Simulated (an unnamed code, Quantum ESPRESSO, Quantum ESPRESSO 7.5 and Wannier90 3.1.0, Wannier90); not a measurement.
# straight Ir chain, spacing 2.14 Å: Wannier functions and conductance

Aim: a Wannier model and the conductance steps that follow from it, for this wire: straight Ir chain, spacing 2.14 Å.

Method: plane-wave DFT, PBEsol, GBRV ultrasoft pseudopotentials (cross-check by the unnamed code with PAW datasets), in Quantum ESPRESSO 7.5 and Wannier90 3.1.0.

## Step 1: Starting point

The cell holds 1 atom: 1 Ir. Its edges and angles: a = 8.000 Å, b = 8.000 Å, c = 2.139 Å, α = 90.0°, β = 90.0°, γ = 90.0°. Vacuum lies along a and b. The structure's axis is c.

## Step 2: Self-consistent run

File scf.in:

```
&control
  prefix = 'scf'
  outdir = './out'
  pseudo_dir = './pseudo'
  calculation = 'scf'
  tprnfor = .true.
/
&system
  ibrav = 0
  nat = 1
  ntyp = 1
  ecutwfc = 34
  ecutrho = 170
  occupations = 'smearing'
  smearing = 'mv'
  degauss = 0.005
/
&electrons
  conv_thr = 1e-07
  mixing_beta = 0.4
  electron_maxstep = 120
  mixing_mode = 'local-TF'
/
ATOMIC_SPECIES
  Ir  192.2170  ir_pbesol_v1.2.uspp.F.UPF
CELL_PARAMETERS angstrom
  8.00000000000000 0.00000000000000 0.00000000000000
  0.00000000000000 8.00000000000000 0.00000000000000
  0.00000000000000 0.00000000000000 2.13900000000000
ATOMIC_POSITIONS crystal
  Ir  0.000000000000 0.000000000000 0.000000000000
K_POINTS automatic
  1 1 32 0 0 0
```

Launch:

```console
$ OMP_NUM_THREADS=1 mpirun -n 4 pw.x -nk 2 -in scf.in > scf.out
```

The log of the run:

```text
Program PWSCF v.7.5 starts
[citation notice left out]

     Parallel version (MPI & OpenMP), running on       4 processor cores
     Number of MPI processes:                 4
     Threads/MPI process:                     1

     MPI processes distributed on     1 nodes
[...]
Current dimensions of program PWSCF are:
     Max number of different atomic species (ntypx) = 10
     Max number of k-points (npk) =  40000
     Max angular momentum in pseudopotentials (lmaxx) =  4
     Message from routine setup:
     using ibrav=0 with symmetry is DISCOURAGED, use correct ibrav instead

     K-points division:     npool     =       2
     R & G space division:  proc/nbgrp/npool/nimage =       2
     Subspace diagonalization in iterative solution of the eigenvalue problem:
     a serial algorithm will be used

     Parallelization info
     --------------------
     sticks:   dense  smooth     PW     G-vecs:    dense   smooth      PW
     Min        1546    1234    396                17342    12401    2248
     Max        1547    1235    397                17343    12402    2249
     Sum        3093    2469    793                34685    24803    4497

     Using Slab Decomposition

     bravais-lattice index     =            0
     lattice parameter (alat)  =      15.1178  a.u.
     unit-cell volume          =     923.8200 (a.u.)^3
     number of atoms/cell      =            1
     number of atomic types    =            1
     number of electrons       =        15.00
     number of Kohn-Sham states=           12
     kinetic-energy cutoff     =      34.0000  Ry
     charge density cutoff     =     170.0000  Ry
     scf convergence threshold =      1.0E-07
     mixing beta               =       0.4000
     number of iterations used =            8  local-TF  mixing
     Exchange-correlation= SLA  PW   PSX  PSC
                           (   1   4  10   8   0   0   0)

     celldm(1)=  15.117809  celldm(2)=   0.000000  celldm(3)=   0.000000
     celldm(4)=   0.000000  celldm(5)=   0.000000  celldm(6)=   0.000000

     crystal axes: (cart. coord. in units of alat)
               a(1) = (   1.000000   0.000000   0.000000 )
               a(2) = (   0.000000   1.000000   0.000000 )
               a(3) = (   0.000000   0.000000   0.267375 )

     reciprocal axes: (cart. coord. in units 2 pi/alat)
               b(1) = (  1.000000  0.000000  0.000000 )
               b(2) = (  0.000000  1.000000  0.000000 )
               b(3) = (  0.000000  0.000000  3.740065 )

     PseudoPot. # 1 for Ir read from file:
     ./pseudo/ir_pbesol_v1.2.uspp.F.UPF
     Pseudo is Ultrasoft + core correction, Zval = 15.0
     Generated by new atomic code, or converted to UPF format
     Using radial grid of  983 points,  7 beta functions with:
                l(1) =   0
                l(2) =   0
                l(3) =   1
                l(4) =   1
                l(5) =   1
                l(6) =   2
                l(7) =   2
     Q(r) pseudized with  8 coefficients,  rinner =    1.400   1.400   1.400
                                                       1.400   1.400

     atomic species   valence    mass     pseudopotential
     Ir               15.00   192.21700     Ir( 1.00)

     16 Sym. Ops., with inversion, found

   Cartesian axes

     site n.     atom                  positions (alat units)
         1        Ir     tau(   1) = (   0.0000000   0.0000000   0.0000000  )

     number of k points=    17  Marzari-Vanderbilt smearing, width (Ry)=  0.0050
                       cart. coord. in units 2pi/alat
        k(    1) = (   0.0000000   0.0000000   0.0000000), wk =   0.0625000
        k(    2) = (   0.0000000   0.0000000   0.1168770), wk =   0.1250000
        k(    3) = (   0.0000000   0.0000000   0.2337541), wk =   0.1250000
        k(    4) = (   0.0000000   0.0000000   0.3506311), wk =   0.1250000
        k(    5) = (   0.0000000   0.0000000   0.4675082), wk =   0.1250000
        k(    6) = (   0.0000000   0.0000000   0.5843852), wk =   0.1250000
        k(    7) = (   0.0000000   0.0000000   0.7012623), wk =   0.1250000
        k(    8) = (   0.0000000   0.0000000   0.8181393), wk =   0.1250000
        k(    9) = (   0.0000000   0.0000000   0.9350164), wk =   0.1250000
        k(   10) = (   0.0000000   0.0000000   1.0518934), wk =   0.1250000
[...]
k(   17) = (   0.0000000   0.0000000  -1.8700327), wk =   0.0625000

     Dense  grid:    34685 G-vectors     FFT dimensions: (  64,  64,  18)

     Smooth grid:    24803 G-vectors     FFT dimensions: (  60,  60,  15)

     Estimated max dynamical RAM per process >      47.24 MB

     Estimated total dynamical RAM >     180.51 MB

     Initial potential from superposition of free atoms

     starting charge      14.5000, renormalised to      15.0000

     negative rho (up, down):  3.730E-01 0.000E+00
     Starting wfcs are   12 randomized atomic wfcs

     total cpu time spent up to now is        0.8 secs

     per-process dynamical memory:    18.8 Mb

     Self-consistent Calculation

     iteration #  1     ecut=    34.00 Ry     beta= 0.40
     Davidson diagonalization with overlap
     ethr =  1.00E-02,  avg # of iterations =  5.2

     negative rho (up, down):  3.787E-01 0.000E+00

     total cpu time spent up to now is        1.2 secs

     total energy              =    -181.31168808 Ry
     estimated scf accuracy    <       2.31779678 Ry

     iteration #  2     ecut=    34.00 Ry     beta= 0.40
[...]
negative rho (up, down):  3.741E-01 0.000E+00

[...]
total energy              =    -181.29003389 Ry
     estimated scf accuracy    <       0.41674760 Ry

     iteration #  3     ecut=    34.00 Ry     beta= 0.40
[...]
negative rho (up, down):  3.715E-01 0.000E+00

[...]
total energy              =    -181.32064084 Ry
     estimated scf accuracy    <       0.04304187 Ry

     iteration #  4     ecut=    34.00 Ry     beta= 0.40
[...]
negative rho (up, down):  3.716E-01 0.000E+00

[...]
total energy              =    -181.32597592 Ry
     estimated scf accuracy    <       0.01032218 Ry

     iteration #  5     ecut=    34.00 Ry     beta= 0.40
[...]
negative rho (up, down):  3.590E-01 0.000E+00

[...]
total energy              =    -181.31912931 Ry
     estimated scf accuracy    <       0.01088274 Ry

     iteration #  6     ecut=    34.00 Ry     beta= 0.40
[...]
negative rho (up, down):  3.493E-01 0.000E+00

[...]
total energy              =    -181.31934030 Ry
     estimated scf accuracy    <       0.00186057 Ry

     iteration #  7     ecut=    34.00 Ry     beta= 0.40
[...]
negative rho (up, down):  3.285E-01 0.000E+00

[...]
total energy              =    -181.31809256 Ry
     estimated scf accuracy    <       0.00121270 Ry

     iteration #  8     ecut=    34.00 Ry     beta= 0.40
[...]
negative rho (up, down):  3.223E-01 0.000E+00

[...]
total energy              =    -181.31817401 Ry
     estimated scf accuracy    <       0.00007578 Ry

     iteration #  9     ecut=    34.00 Ry     beta= 0.40
[...]
negative rho (up, down):  3.212E-01 0.000E+00

[...]
total energy              =    -181.31816862 Ry
     estimated scf accuracy    <       0.00003475 Ry

     iteration # 10     ecut=    34.00 Ry     beta= 0.40
[...]
negative rho (up, down):  3.210E-01 0.000E+00

[...]
total energy              =    -181.31816861 Ry
     estimated scf accuracy    <       0.00000452 Ry

     iteration # 11     ecut=    34.00 Ry     beta= 0.40
[...]
negative rho (up, down):  3.210E-01 0.000E+00

[...]
total energy              =    -181.31816964 Ry
     estimated scf accuracy    <       0.00000010 Ry

     iteration # 12     ecut=    34.00 Ry     beta= 0.40
[...]
negative rho (up, down):  3.210E-01 0.000E+00

[...]
total energy              =    -181.31816965 Ry
     estimated scf accuracy    <       0.00000012 Ry

     iteration # 13     ecut=    34.00 Ry     beta= 0.40
[...]
negative rho (up, down):  3.210E-01 0.000E+00

[...]
End of self-consistent calculation

          k = 0.0000 0.0000 0.0000 (  3083 PWs)   bands (ev):

   -51.1394 -51.1394 -50.3626 -11.1180  -5.2199  -4.6684  -4.6659   0.2480
     0.2480   0.3710   0.3710   2.5803

          k = 0.0000 0.0000 0.1169 (  3095 PWs)   bands (ev):

   -51.1351 -51.1351 -50.4031 -11.0057  -5.1926  -4.6514  -4.6489  -0.2431
    -0.2431   0.7784   0.7784   2.6119

          k = 0.0000 0.0000 0.2338 (  3099 PWs)   bands (ev):

   -51.1224 -51.1224 -50.5220 -10.6715  -5.1107  -4.6006  -4.5981  -0.8762
    -0.8762   1.1784   1.1784   2.7066

          k = 0.0000 0.0000 0.3506 (  3095 PWs)   bands (ev):

   -51.1017 -51.1017 -50.7122 -10.1244  -4.9744  -4.5171  -4.5148  -1.5823
    -1.5823   1.5457   1.5457   2.8646

          k = 0.0000 0.0000 0.4675 (  3091 PWs)   bands (ev):

   -51.0737 -51.0737 -50.9639  -9.3788  -4.7838  -4.4027  -4.4005  -2.3364
    -2.3364   1.9076   1.9076   3.0857

          k = 0.0000 0.0000 0.5844 (  3107 PWs)   bands (ev):

   -51.2638 -51.0395 -51.0395  -8.4544  -4.5384  -4.2603  -4.2582  -3.1118
    -3.1118   2.2861   2.2861   3.3701

[...]
the Fermi energy is    -2.6089 ev

!    total energy              =    -181.31816965 Ry
     estimated scf accuracy    <          2.9E-09 Ry
     smearing contrib. (-TS)   =      -0.00023264 Ry
     internal energy E=F+TS    =    -181.31793700 Ry

     The total energy is F=E-TS. E is the sum of the following terms:
     one-electron contribution =    -237.98193299 Ry
     hartree contribution      =     118.62172227 Ry
     xc contribution           =     -50.00544660 Ry
     ewald contribution        =     -11.95227968 Ry

     convergence has been achieved in  13 iterations

     negative rho (up, down):  3.210E-01 0.000E+00

     Forces acting on atoms (cartesian axes, Ry/au):

     atom    1 type  1   force =     0.00000000    0.00000000    0.00000000

     Total force =     0.000000     Total SCF correction =     0.000000

[...]
=------------------------------------------------------------------------------=
   JOB DONE.
=------------------------------------------------------------------------------=
```

Elapsed: 5.4 s, on 4 MPI ranks of Intel Xeon at 2.60GHz (Ice Lake), shared host; peak memory 0.37 GiB.

This step gave:

* free energy: -2466.9594 eV
* Fermi energy: -2.609 eV

The program's own clock; routines nest. Time by routine:

```csv
routine,wall time (s),calls
PWSCF,4.7,1
electrons,3.82,1
c_bands,1.94,13
cegterg,1.77,117
h_psi,1.52,470
fftw,1.52,8304
vloc_psi,1.42,470
init_run,0.72,1
sum_band,0.72,13
mix_rho,0.72,13
ffts,0.62,1385
newd,0.32,14
hinit0,0.28,1
potinit,0.27,1
```

The run needed 13 iterations to bring the estimated error under 1e-07 Ry.

## Step 3: Full uniform mesh without symmetry

Wannier90 needs the states on a whole uniform mesh, listed point by point, without symmetry.

File nscf.in:

```
&control
  prefix = 'nscf'
  outdir = './out'
  pseudo_dir = './pseudo'
  calculation = 'nscf'
/
&system
  ibrav = 0
  nat = 1
  ntyp = 1
  ecutwfc = 34
  ecutrho = 170
  occupations = 'smearing'
  smearing = 'mv'
  degauss = 0.005
  nosym = .true.
  noinv = .true.
  nbnd = 36
/
&electrons
  conv_thr = 1e-08
  mixing_beta = 0.4
  electron_maxstep = 120
  mixing_mode = 'local-TF'
  diago_full_acc = .true.
/
ATOMIC_SPECIES
  Ir  192.2170  ir_pbesol_v1.2.uspp.F.UPF
CELL_PARAMETERS angstrom
  8.00000000000000 0.00000000000000 0.00000000000000
  0.00000000000000 8.00000000000000 0.00000000000000
  0.00000000000000 0.00000000000000 2.13900000000000
ATOMIC_POSITIONS crystal
  Ir  0.000000000000 0.000000000000 0.000000000000
K_POINTS crystal
16
  0.0000000000 0.0000000000 0.0000000000 0.0625
  0.0000000000 0.0000000000 0.0625000000 0.0625
  0.0000000000 0.0000000000 0.1250000000 0.0625
  0.0000000000 0.0000000000 0.1875000000 0.0625
  0.0000000000 0.0000000000 0.2500000000 0.0625
  0.0000000000 0.0000000000 0.3125000000 0.0625
  0.0000000000 0.0000000000 0.3750000000 0.0625
  0.0000000000 0.0000000000 0.4375000000 0.0625
  0.0000000000 0.0000000000 0.5000000000 0.0625
  0.0000000000 0.0000000000 0.5625000000 0.0625
  0.0000000000 0.0000000000 0.6250000000 0.0625
  0.0000000000 0.0000000000 0.6875000000 0.0625
  0.0000000000 0.0000000000 0.7500000000 0.0625
  0.0000000000 0.0000000000 0.8125000000 0.0625
  0.0000000000 0.0000000000 0.8750000000 0.0625
  0.0000000000 0.0000000000 0.9375000000 0.0625
```

Launch:

```console
$ cp -r out/scf.save out/nscf.save
$ cp out/scf.xml out/nscf.xml
$ OMP_NUM_THREADS=1 mpirun -n 4 pw.x -nk 1 -in nscf.in > nscf.out
```

The log of the run:

```text
[banner, memory and clock lines left out]
Program PWSCF v.7.5 starts
[citation notice left out]

[...]
bravais-lattice index     =            0
     lattice parameter (alat)  =      15.1178  a.u.
     unit-cell volume          =     923.8200 (a.u.)^3
     number of atoms/cell      =            1
     number of atomic types    =            1
     number of electrons       =        15.00
     number of Kohn-Sham states=           36
     kinetic-energy cutoff     =      34.0000  Ry
     charge density cutoff     =     170.0000  Ry
     Exchange-correlation= SLA  PW   PSX  PSC
                           (   1   4  10   8   0   0   0)

[...]
PseudoPot. # 1 for Ir read from file:
     ./pseudo/ir_pbesol_v1.2.uspp.F.UPF
     Pseudo is Ultrasoft + core correction, Zval = 15.0
     Generated by new atomic code, or converted to UPF format
     Using radial grid of  983 points,  7 beta functions with:
                l(1) =   0
                l(2) =   0
                l(3) =   1
                l(4) =   1
                l(5) =   1
                l(6) =   2
                l(7) =   2
     Q(r) pseudized with  8 coefficients,  rinner =    1.400   1.400   1.400
                                                       1.400   1.400

     atomic species   valence    mass     pseudopotential
     Ir               15.00   192.21700     Ir( 1.00)

     No symmetry found

[...]
number of k points=    16  Marzari-Vanderbilt smearing, width (Ry)=  0.0050
[...]
Dense  grid:    34685 G-vectors     FFT dimensions: (  64,  64,  18)

     Smooth grid:    24803 G-vectors     FFT dimensions: (  60,  60,  15)

     The potential is recalculated from file :
     ./out/nscf.save/charge-density

     negative rho (up, down):  3.210E-01 0.000E+00
     Starting wfcs are   12 randomized atomic wfcs +   24 random wfcs

     Band Structure Calculation
     Davidson diagonalization with overlap

     ethr =  6.67E-11,  avg # of iterations = 35.7

     End of band structure calculation

          k = 0.0000 0.0000 0.0000 (  3083 PWs)   bands (ev):

   -51.1383 -51.1383 -50.3616 -11.1171  -5.2194  -4.6677  -4.6652   0.2484
     0.2484   0.3719   0.3719   2.5811   3.8720   5.3439   5.3439   5.7662
     5.9485   8.5947   8.5947   9.2503  10.0841  10.3918  11.3144  11.3144
    12.7567  12.8010  12.8682  12.8934  12.8934  13.3925  18.1998  18.1998
    18.9070  18.9070  19.5808  20.1739

          k = 0.0000 0.0000 0.2338 (  3099 PWs)   bands (ev):

   -51.1214 -51.1214 -50.5209 -10.6707  -5.1102  -4.5999  -4.5975  -0.8755
    -0.8755   1.1789   1.1789   2.7074   3.9951   5.5152   5.5152   5.8827
     6.0751   8.8247   8.8247   9.2443  10.2056  10.4947  11.4816  11.4816
    12.8851  12.9003  12.9909  13.0333  13.0333  13.5131  18.4355  18.4355
    19.1589  19.1589  19.7069  20.2647

[...]
the Fermi energy is    -2.5719 ev
     (compare with:    -2.6089 eV, computed in scf)

[...]
```

It took 6.1 s on 4 MPI ranks; peak memory 0.22 GiB; 24 s of CPU time.

This step gave:

* Fermi energy: -2.572 eV

The program's own clock; routines nest. Time by routine:

```csv
routine,wall time (s),calls
PWSCF,5.43,1
electrons,4.65,1
c_bands,4.65,1
cegterg,4.46,36
h_psi,2.69,623
vloc_psi,2.56,623
fftw,2.34,25234
cdiaghg,0.83,587
init_run,0.56,1
potinit,0.26,1
hinit0,0.25,1
ffts,0.25,1
interpolate,0.25,1
fft,0.21,13
```

## Step 4: Neighbour list from wannier90 -pp, with dis_win_max − E_F = 9.0

A first try, with customary settings: the .win file sets projections and windows, and states in the frozen window are kept exactly.

File wan_try.win:

```
num_wann = 9
num_bands = 36
num_iter = 200
num_print_cycles = 20
conv_tol = 1e-8
conv_window = 5
guiding_centres = true
dis_num_iter = 1500
dis_conv_tol = 1e-8
dis_win_min = -13.6089
dis_win_max = 6.3911
dis_froz_max = -1.1089
search_shells = 120
fermi_energy = -2.6089

transport = true
transport_mode = bulk
one_dim_axis = z
dist_cutoff = 17.01
dist_cutoff_mode = one_dim
tran_win_min = -4.0
tran_win_max = 2.0
tran_energy_step = 0.02

bands_plot = true
bands_num_points = 96
begin kpoint_path
G 0.0 0.0 0.0 Z 0.0 0.0 0.5
end kpoint_path

begin projections
Ir:s;p;d
end projections

begin unit_cell_cart
ang
  8.0000000000 0.0000000000 0.0000000000
  0.0000000000 8.0000000000 0.0000000000
  0.0000000000 0.0000000000 2.1390000000
end unit_cell_cart

begin atoms_frac
  Ir 0.0000000000 0.0000000000 0.0000000000
end atoms_frac

mp_grid = 1 1 16
begin kpoints
  0.0 0.0 0.0000000000
  0.0 0.0 0.0625000000
  0.0 0.0 0.1250000000
  0.0 0.0 0.1875000000
  0.0 0.0 0.2500000000
  0.0 0.0 0.3125000000
  0.0 0.0 0.3750000000
  0.0 0.0 0.4375000000
  0.0 0.0 0.5000000000
  0.0 0.0 0.5625000000
  0.0 0.0 0.6250000000
  0.0 0.0 0.6875000000
  0.0 0.0 0.7500000000
  0.0 0.0 0.8125000000
  0.0 0.0 0.8750000000
  0.0 0.0 0.9375000000
end kpoints
```

Launch:

```console
$ OMP_NUM_THREADS=1 wannier90.x -pp wan_try > wan_try.pp.log
```

## Step 5: Overlaps and projections

The follow-up step for that run.

File wan_try.p2w.in:

```
&inputpp
  prefix = 'nscf'
  outdir = './out'
  seedname = 'wan_try'
  write_mmn = .true.
  write_amn = .true.
  write_unk = .false.
/
```

Launch:

```console
$ OMP_NUM_THREADS=1 mpirun -n 4 pw2wannier90.x -in wan_try.p2w.in > wan_try.p2w.out
```

Run time: 3 s. Hardware: 4 MPI ranks; peak memory 0.21 GiB; 11 s of CPU time.

(Part 1 of 6 ends here.)

[Logs are printed without paths, hosts, clocks, repeated set-up lines and the standing remarks that a program may print on its own settings, such as how far it seeks lower states.]

[Hosts, paths, dates, database ids (printed as entryN), source tags and the programs' standing remarks are cut or masked in the printed files.]

[Maps of the electrostatic potential energy from the unnamed code leave out the sawtooth potential of an applied field or a dipole correction, so their vacuum need not be flat; planar profiles and work functions include it.]
